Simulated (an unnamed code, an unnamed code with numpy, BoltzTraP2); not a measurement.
# Carriers in AlGaAs2 (invented, started as CuAu-ordered zincblende), part 2 of 3

Aim: where do the bands of AlGaAs2 (invented, started as CuAu-ordered zincblende) have their extrema, how heavy are electrons and holes, and what Seebeck coefficient follows?

unnamed code; DFT PBEsol, scalar-relativistic, plane waves, PAW.

So far, gap on the ground-state mesh (eV): step 2 (a first look on a coarse mesh) 1.07; step 3 (relaxing the structure) 1.01; step 4 (tight relaxation) 1.01; step 6 (curvature at the band edges) 1.01.

## (7) Boltzmann transport at constant relaxation time

The bands are interpolated by star functions and summed on a fine mesh. With rigid bands and one relaxation time τ, the Seebeck coefficient is free of τ and the conductivities scale with it.

This step: DFT PBEsol, scalar-relativistic, plane waves, PAW (unnamed code with numpy post-processing).

Numbers from this step:

```yaml
hole_density_of_states_mass_at_300_k: 1.25 m_e, all valleys
electron_density_of_states_mass_at_300_k: 0.239 m_e, all valleys; rough where light
gap_used: 1.008 eV
```

Rigid bands, constant relaxation time; rows that the mesh does not resolve are left out; y agrees with x. Transport, by row, the first 40 of 42 rows:

```
T (K)  doping (cm^-3, + holes)  mu - E_VBM (eV)  S x (uV/K)  S z (uV/K)  sigma/tau x (1/(Ω m s))  sigma/tau z (1/(Ω m s))  kappa_e/tau x (W/(m K s))  kappa_e/tau z (W/(m K s))  S² sigma/tau x (W/(m K² s))  S² sigma/tau z (W/(m K² s))  R_H, B along z (cm³/C)  Lorenz number (1e-8 V²/K²)  conductivity mass (m_e)  minority/majority carriers  mean S with tau ~ 1/DOS (uV/K)
  300                 -1.00e21            1.527         -37       -39.1                  8.98e19                  7.14e19                    6.63e14                    5.23e14                      1.23e11                      1.09e11                -0.00456                        2.46                    0.337                    7.90e-28                           -13.1
  300                 -3.00e20             1.37       -42.9       -53.5                  3.76e19                  2.54e19                    2.87e14                    2.09e14                      6.90e10                      7.27e10                 -0.0169                         2.6                    0.252                    1.10e-24                              31
  300                  1.00e17           0.1513       748.7       730.1                  5.32e15                  5.05e15                    3.55e10                    3.56e10                       2.98e9                       2.69e9                    35.5                        2.27                    0.539                    1.20e-13                             664
  300                  1.00e18           0.0916       550.6       532.2                  5.32e16                  5.04e16                    3.56e11                    3.55e11                      1.61e10                      1.43e10                    3.56                        2.27                    0.539                    1.20e-15                           465.9
  300                  3.00e18           0.0627       456.5       438.6                  1.60e17                  1.51e17                    1.07e12                    1.07e12                      3.34e10                      2.90e10                    1.19                        2.27                    0.538                    1.30e-16                           372.2
  300                  1.00e19           0.0299       354.8       338.5                  5.37e17                  5.00e17                    3.58e12                    3.55e12                      6.76e10                      5.73e10                   0.358                        2.27                    0.537                    1.10e-17                           271.6
  300                  3.00e19          -0.0031       265.9       253.7                  1.63e18                  1.48e18                    1.08e13                    1.06e13                      1.16e11                      9.50e10                   0.122                        2.27                    0.535                    1.00e-18                           186.5
  300                  1.00e20           -0.048       178.5       175.5                  5.62e18                  4.83e18                    3.62e13                    3.37e13                      1.79e11                      1.49e11                  0.0401                         2.2                    0.526                    5.30e-20                           115.7
  300                  3.00e20          -0.1074       107.2       112.2                  1.76e19                  1.51e19                    1.10e14                    9.79e13                      2.02e11                      1.90e11                  0.0153                         2.1                    0.504                    1.80e-21                            78.7
  300                  1.00e21          -0.2302        45.2        48.1                  5.76e19                  5.36e19                    3.96e14                    3.65e14                      1.18e11                      1.24e11                 0.00468                        2.28                    0.501                    4.60e-24                            30.9
  600                 -1.00e21            1.515       -69.2       -77.4                  8.94e19                  7.11e19                    1.30e15                    1.04e15                      4.28e11                      4.26e11                -0.00458                        2.43                    0.338                    2.20e-14                           -13.6
  600                 -3.00e20            1.345       -88.4       -96.8                  3.58e19                  2.55e19                    5.62e14                    4.33e14                      2.79e11                      2.39e11                 -0.0173                        2.67                    0.261                    2.00e-12                            15.6
  600                 -1.00e20            1.211      -111.4      -105.5                  1.52e19                  1.10e19                    2.27e14                    1.76e14                      1.89e11                      1.23e11                 -0.0547                        2.54                    0.204                    7.80e-11                           -29.1
  600                 -3.00e19            1.094      -170.9      -161.1                  5.23e18                  4.07e18                    7.07e13                    5.39e13                      1.53e11                      1.06e11                  -0.191                        2.24                    0.175                     2.50e-9                           -95.7
  600                 -1.00e19            1.016      -248.4        -239                  1.84e18                  1.47e18                    2.35e13                    1.79e13                      1.14e11                      8.41e10                  -0.585                         2.1                    0.164                     3.40e-8                          -173.2
  600                 -3.00e18           0.9449      -345.2      -336.3                  5.65e17                  4.56e17                    7.04e12                    5.33e12                      6.74e10                      5.16e10                   -1.97                        2.04                     0.16                     4.50e-7                          -269.7
  600                 -1.00e18           0.8856      -437.8      -429.1                  1.90e17                  1.54e17                    2.34e12                    1.78e12                      3.64e10                      2.83e10                   -5.92                        2.02                    0.159                     4.20e-6                          -362.2
  600                 -1.00e17           0.7654      -634.9      -626.3                  1.91e16                  1.54e16                    2.41e11                    1.83e11                       7.68e9                       6.05e9                   -59.3                        2.07                    0.158                     4.30e-4                          -559.5
  600                  1.00e17            0.365       844.1       844.9                  5.68e15                  5.05e15                    8.63e10                    7.92e10                       4.04e9                       3.61e9                    42.2                        2.56                    0.516                     4.30e-4                             751
  600                  1.00e18           0.2458       648.9       649.4                  5.67e16                  5.04e16                    6.35e11                    6.08e11                      2.39e10                      2.13e10                    4.26                        1.91                    0.516                     4.30e-6                           583.1
  600                  3.00e18           0.1888       554.4         555                  1.70e17                  1.51e17                    1.90e12                    1.82e12                      5.23e10                      4.66e10                    1.42                        1.91                    0.516                     4.80e-7                           489.1
  600                  1.00e19           0.1256         451         452                  5.68e17                  5.04e17                    6.33e12                    6.05e12                      1.15e11                      1.03e11                   0.428                         1.9                    0.516                     4.20e-8                           386.8
  600                  3.00e19           0.0662       357.5       359.2                  1.71e18                  1.51e18                    1.90e13                    1.81e13                      2.18e11                      1.95e11                   0.144                         1.9                    0.515                     4.50e-9                           295.9
  600                  1.00e20          -0.0048       257.3       260.9                  5.73e18                  5.06e18                    6.39e13                    5.98e13                      3.80e11                      3.45e11                   0.044                        1.89                    0.512                    3.40e-10                             204
  600                  3.00e20          -0.0849       170.5       176.1                  1.74e19                  1.54e19                    1.97e14                    1.81e14                      5.04e11                      4.79e11                  0.0152                        1.91                    0.506                    2.40e-11                           132.1
  600                  1.00e21          -0.2213          89        92.7                  5.63e19                  5.24e19                    7.22e14                    6.69e14                      4.46e11                      4.50e11                 0.00466                        2.13                    0.513                    5.20e-13                            61.2
  900                 -1.00e21            1.496       -99.7      -109.8                  8.79e19                  7.06e19                    1.91e15                    1.53e15                      8.75e11                      8.51e11                -0.00461                        2.42                    0.343                    9.80e-10                           -12.3
  900                 -3.00e20            1.309      -132.5      -142.5                  3.37e19                  2.48e19                    7.96e14                    6.36e14                      5.91e11                      5.05e11                 -0.0176                        2.69                    0.275                     3.70e-8                            -8.4
  900                 -1.00e20            1.168      -172.4      -172.6                  1.36e19                  1.00e19                    3.20e14                    2.60e14                      4.05e11                      3.00e11                 -0.0562                        2.68                    0.227                     6.70e-7                           -61.3
  900                 -3.00e19             1.04      -243.9      -238.6                  4.58e18                  3.48e18                    1.02e14                    8.29e13                      2.72e11                      1.98e11                  -0.193                        2.53                    0.201                     1.20e-5                          -141.9
  900                 -1.00e19           0.9421      -326.9      -320.2                  1.59e18                  1.23e18                    3.48e13                    2.81e13                      1.70e11                      1.26e11                  -0.588                        2.46                    0.192                     1.20e-4                          -227.7
  900                 -3.00e18           0.8439      -425.3      -418.2                  4.86e17                  3.77e17                    1.10e13                    8.92e12                      8.79e10                      6.59e10                   -1.96                        2.55                    0.188                      0.0015                          -327.7
  900                 -1.00e18           0.7581      -511.3        -503                  1.65e17                  1.28e17                    5.25e12                    4.38e12                      4.32e10                      3.25e10                   -5.78                         3.6                    0.187                       0.013                          -419.7
  900                 -1.00e17           0.6221      -459.8      -424.5                  3.31e16                  2.63e16                    9.27e12                    8.11e12                       7.00e9                       4.73e9                   -24.3                          32                        -                        0.43                          -547.6
  900                  1.00e17           0.5574       -33.5        31.3                  2.25e16                  1.87e16                    1.31e13                    1.10e13                     25300000                     18300000                   -18.8                        64.6                        -                        0.43                          -529.1
  900                  1.00e18           0.4219       640.1       652.6                  5.96e16                  5.34e16                    5.74e12                    4.63e12                      2.44e10                      2.28e10                     3.5                        10.4                    0.496                       0.013                           266.1
  900                  3.00e18           0.3374       597.9       603.4                  1.71e17                  1.54e17                    4.42e12                    3.89e12                      6.11e10                      5.61e10                    1.45                        2.85                    0.512                      0.0015                           494.2
  900                  1.00e19           0.2434       500.6       505.3                  5.66e17                  5.11e17                    9.65e12                    9.01e12                      1.42e11                      1.31e11                   0.446                        1.91                    0.514                     1.30e-4                           441.9
  900                  3.00e19           0.1562         407       411.8                  1.70e18                  1.53e18                    2.77e13                    2.60e13                      2.81e11                      2.60e11                   0.149                        1.83                    0.514                     1.50e-5                           353.5
  900                  1.00e20            0.056         305       310.1                  5.67e18                  5.12e18                    9.25e13                    8.67e13                      5.27e11                      4.93e11                  0.0452                        1.83                    0.514                     1.20e-6                           255.3
```

Mean of the diagonal. Seebeck coefficient against p-type doping:

```
p-type doping (cm^-3)  300 K (μV/K)  600 K (μV/K)  900 K (μV/K)
               1.0e17           742           844         -11.9
               1.0e18           544           649           644
               3.0e18           450           555           600
               1.0e19           349           451           502
               3.0e19           262           358           409
               1.0e20           178           258           307
               3.0e20           109           172           217
               1.0e21          46.2          90.2           128
```

Density of states against energy, zero at the valence-band maximum; read off at these points:

```
energy (eV)  density of states (states/eV/cell)
      -1.50                                2.73
      -1.40                                2.84
      -1.30                                2.75
      -1.20                                2.85
      -1.10                                2.82
      -1.08                                2.96
      -1.02                                2.85
      -1.00                                2.58
      -0.90                                2.26
      -0.80                                1.60
      -0.70                                1.42
      -0.60                                1.32
      -0.50                                1.03
      -0.40                                0.91
      -0.30                               0.677
      -0.20                               0.559
      -0.10                               0.403
       0.00                               0.033
       0.10                                   0
       0.20                                   0
       0.30                                   0
       0.40                                   0
       0.50                                   0
       0.60                                   0
       0.70                                   0
       0.80                                   0
       0.90                                   0
       1.00                                   0
       1.10                                0.04
       1.20                              0.0560
       1.30                                0.07
       1.40                               0.361
       1.50                               0.524
       1.60                               0.631
       1.70                               1.000
       1.80                                1.01
       1.90                                1.46
       2.00                                 1.5
       2.10                                1.62
       2.20                                1.96
       2.30                                2.20
       2.40                                2.42
       2.46                                2.73
       2.50                                2.66
```

The hot, lightly doped rows show conduction by both carriers. Its onset is set by the gap, which a semilocal level does not get right.

Settings: bands on 14×14×10 points, 1378 star functions (5 a point), sums on 81×81×55; no shift of the gap.

The thermal density-of-states mass of electrons, 0.24 mₑ, differs from 0.079 mₑ from the curvature and the valley count: further valleys within a few kT add their states.

Wall times in the study that this comes from, which may hold more runs than are used here (unnamed code, PBEsol, AlGaAs2, 4 atoms, cutoff 420 eV), all on 2 threads of AMD EPYC 9R45 (Zen 5), shared host:

| run | k-mesh | dense mesh | runs | wall time |
| --- | --- | --- | --- | --- |
| SCF | 4×4×4 | – | 1 | 0.84 s |
| cell relaxation | 8×8×6 | – | 2 | 7.1 to 10 s each |
| SCF, dense-mesh levels and bands, from a saved state | 8×8×6 | 14×14×10 | 1 | 9.7 s |
| SCF and states at listed k-points, from a saved state | 8×8×6 | – | 1 | 8.9 s |

(Continued in part 3 of 3.)

[Launcher and loader lines and one remark on files are left out of these logs.]

[Logs are printed without paths, hosts, clocks, repeated set-up lines and the standing remarks that a program may print on its own settings, such as how far it seeks lower states.]

[Hosts, paths, dates, database ids (printed as entryN), source tags and the programs' standing remarks are cut or masked in the printed files.]
